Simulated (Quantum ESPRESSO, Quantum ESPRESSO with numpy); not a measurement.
Records of electronic-structure calculations.

```
Carriers in Sc2AsP (invented, CuAu-ordered zincblende type)
1.0
     4.21854    0.00000    0.00000
     0.00000    4.21854    0.00000
     0.00000    0.00000    5.92881
P As Sc
1 1 2
Direct
  0.00000 0.00000 0.00000
  0.50000 0.50000 0.50000
  0.00000 0.50000 0.24019
  0.50000 0.00000 0.75981
# method: DFT PBEsol, scalar-relativistic, plane waves, GBRV ultrasoft pseudopotentials
# program: Quantum ESPRESSO 7.5 and Quantum ESPRESSO with numpy post-processing
# settings of one run: cutoff 40 Ry, 6×6×4 k-mesh, fixed occupations, SCF threshold 1.00e-11 Ry
# cost: 6 runs, 8.5 min in all on 4 MPI ranks of Arm Neoverse V2, shared host (the runs of this entry)
# notes: The structure was built from a prototype and need not be the compound’s stable phase. At 300 K and 1e18 cm⁻³ the electrons give a Lorenz number of 2.28e-8 V²/K², against 1.86e-8 for one parabolic band: non-parabolic or further bands raise it, and so does an edge that the interpolation resolves poorly, so the value is rough. Semilocal functionals usually give gaps that are too small, and light masses that are too light along with them. Spin–orbit coupling is left out, which can shift and split bands of the heavier elements. The structure was built on a prototype and is not known to exist; its stability against other structures was not tested.
# gap: 1.347 eV, indirect
# valence-band maximum: Γ
# conduction-band minimum: M
# electron masses (mₑ): 2.12, 2.12, 2.85
# hole masses along [100], from the top branch down (mₑ): 11.5, 0.456
# hole masses along [001], from the top branch down (mₑ): 2.36, 2.36
# Seebeck coefficient at 300 K, n-type 1e19 cm⁻³ (x, y, z): -407, -407, -410 µV/K
# Seebeck coefficient at 300 K, p-type 1e19 cm⁻³ (x, y, z): 578, 578, 599 µV/K
```

[Launcher and loader lines and one remark on files are left out of these logs.]

[Logs are printed without paths, hosts, clocks, repeated set-up lines and the standing remarks that a program may print on its own settings, such as how far it seeks lower states.]

[Hosts, paths, dates, database ids (printed as entryN), source tags and the programs' standing remarks are cut or masked in the printed files.]
